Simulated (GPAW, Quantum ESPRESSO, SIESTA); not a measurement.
# bcc Mo: pressure against volume, fitted and tested on a withheld row

System: bcc Mo, 1 Mo in the cell, space group Im-3m.

Method: Kohn-Sham DFT, PBE, GBRV 1.5 ultrasoft pseudopotentials, plane waves (Quantum ESPRESSO 7.5). Settings shared by all rows: setting pp gbrv-pbe-1.5, setting xc PBE, setting ecut 45, setting ecutrho 270, setting stress on, setting alpha 0.3, setting mix plain, setting width 0.1, setting sym 1, setting ε 1.00e-8, setting k (14, 14, 14), 14×14×14 k-mesh.

Each row is one run; the cell is scaled evenly and the fractional positions agree within 0.0002.

Computed values, one withheld (times on 2 MPI ranks of Arm Neoverse V2, shared host):

| volume (Å³/atom) | pressure (GPa) | time |
| --- | --- | --- |
| 14.515 | 25.53 | 4.2 s |
| 14.831 | 18.08 | 4.2 s |
| 15.146 | 11.36 | 4.2 s |
| 15.462 | 5.33 | 4.5 s |
| 15.777 | -0.16 | 4.5 s |
| 16.093 | -5.14 | 4.7 s |
| 16.408 | -9.50 | 5.6 s |
| 16.724 | ? | 5.6 s |
| 17.04 | -17.21 | 4.8 s |

**Question.** What pressure should the row at volume = 16.724 Å³/atom hold? Fit a suitable law to the other rows.

**Law.** The bulk modulus is B = −dP/d ln V, and it changes with volume, so the pressure is fitted as a parabola in u = ln(V/15.777). In symbols, P = c0 + c1 u + c2 u², with pressure in GPa.

**Fit.** Least squares on 8 rows gives c0 = -0.16361, c1 = -262.214 and c2 = 541.296.

| volume (Å³/atom) | u | computed | fit | computed − fit |
| --- | --- | --- | --- | --- |
| 14.515 | -0.083371 | 25.53 | 25.460 | 0.070 |
| 14.831 | -0.061834 | 18.08 | 18.120 | -0.040 |
| 15.146 | -0.040817 | 11.36 | 11.441 | -0.081 |
| 15.462 | -0.020168 | 5.33 | 5.345 | -0.015 |
| 15.777 | 0 | -0.16 | -0.164 | 0.004 |
| 16.093 | 0.019831 | -5.14 | -5.151 | 0.011 |
| 16.408 | 0.039216 | -9.50 | -9.614 | 0.114 |
| 17.04 | 0.07701 | -17.21 | -17.147 | -0.063 |

At V = 15.777, where u = 0, the slope gives B = −dP/d ln V = 262 GPa. The fit crosses zero pressure at u = -6.2e-4, V = 15.77 Å³/atom.

The printed pressures lie about 0.54 GPa under −dE/dV of the same runs, a sign of an unconverged basis, so the zero of this fit need not be the minimum of the energy.

**Prediction.** At volume = 16.724 Å³/atom, u = 0.058292, so the law predicts -13.609 GPa. The computed value is -13.50 GPa, 0.109 above the prediction (0.8 % of it). The row lies between fitted rows, so this is an interpolation. The miss is 1.8 times the rms residual of the fit, 0.062.

[Hosts, paths, dates, database ids (printed as entryN), source tags and the programs' standing remarks are cut or masked in the printed files.]
